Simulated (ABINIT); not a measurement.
# Calculated records

Some values are withheld and marked by numbers in brackets.

**Si3Rh (Pm-3m): zone-centre phonons**

Symmetry: Pm-3m, No. 221, cubic system. The conventional cell has a = 3.838 Å, b = 3.838 Å, c = 3.838 Å, α = 90.00°, β = 90.00°, γ = 90.00°. Nearest to Rh lie 12 Si at 2.71 Å. Si has 4 Rh at 2.71 Å and 8 Si at 2.71 Å nearest. Farther neighbours are not listed.

- method: DFT PBE, scalar-relativistic, plane waves, SG15 norm-conserving pseudopotentials
- program: ABINIT 10.8.3
- settings of one run: cutoff 30 Ha, 8×8×8 k-mesh, nonlocal form spherical harmonics, fermi-dirac occupations, smearing width 0.01 Ha, q point (0, 0, 0), tolvrs 1.00e-10
- notes: The structure was built from a prototype and need not be the compound’s stable phase. In a metal the frequencies hang on the k mesh and the smearing, most of all near Kohn anomalies. The runs are without spin polarisation, although the cell has an odd electron count or an open d or f shell, so a magnetic state was not tested.
- space group after relaxation: Pm-3m
- volume per atom: 14.1 Å³
- highest optical zone-centre mode (no LO-TO term): [1]
- lowest optical zone-centre mode: -142.7 cm⁻¹
- imaginary optical modes at the zone centre (no q mesh in this session): yes

Q: Give the missing entries.

[1] highest optical zone-centre mode (no LO-TO term) (Si3Rh): 250.4 cm⁻¹. At the PBE level the optical modes of Si3Rh (Pm-3m) at the zone centre run from 143i to 250 cm⁻¹, so the structure is a saddle point, with 3 modes beyond 10i cm⁻¹ there.

Measured cost of this study's runs, whether or not they are used above (ABINIT, PBE, Si3Rh, 4 atoms), on shared hosts:

| run | k-mesh | cutoff | hardware | wall time |
| --- | --- | --- | --- | --- |
| single point | 6×6×6 | 30 Ha | 4 MPI ranks of Arm Neoverse V1 | 10 s |
| relax cell and atoms | 4×4×4 | 31 Ha | 4 MPI ranks of Arm Neoverse V1 | 36 s |
| relax cell and atoms | 8×8×8 | 38 Ha | 4 MPI ranks of Arm Neoverse V1 | 2.6 min |
| single point | 8×8×8 | 30 Ha | 4 MPI ranks of Arm Neoverse V1 | 22 s |
| zone-centre linear response | 8×8×8 | 30 Ha | 4 MPI ranks of Arm Neoverse V1 | 2.2 min |
| zone-centre analysis | 8×8×8 | 30 Ha | 1 thread of Arm Neoverse V1 | 0.52 s |

Each time is that of one step. Some steps read the files of earlier runs, which need not all be listed here.

[Hosts, paths, dates, database ids (printed as entryN), source tags and the programs' standing remarks are cut or masked in the printed files.]
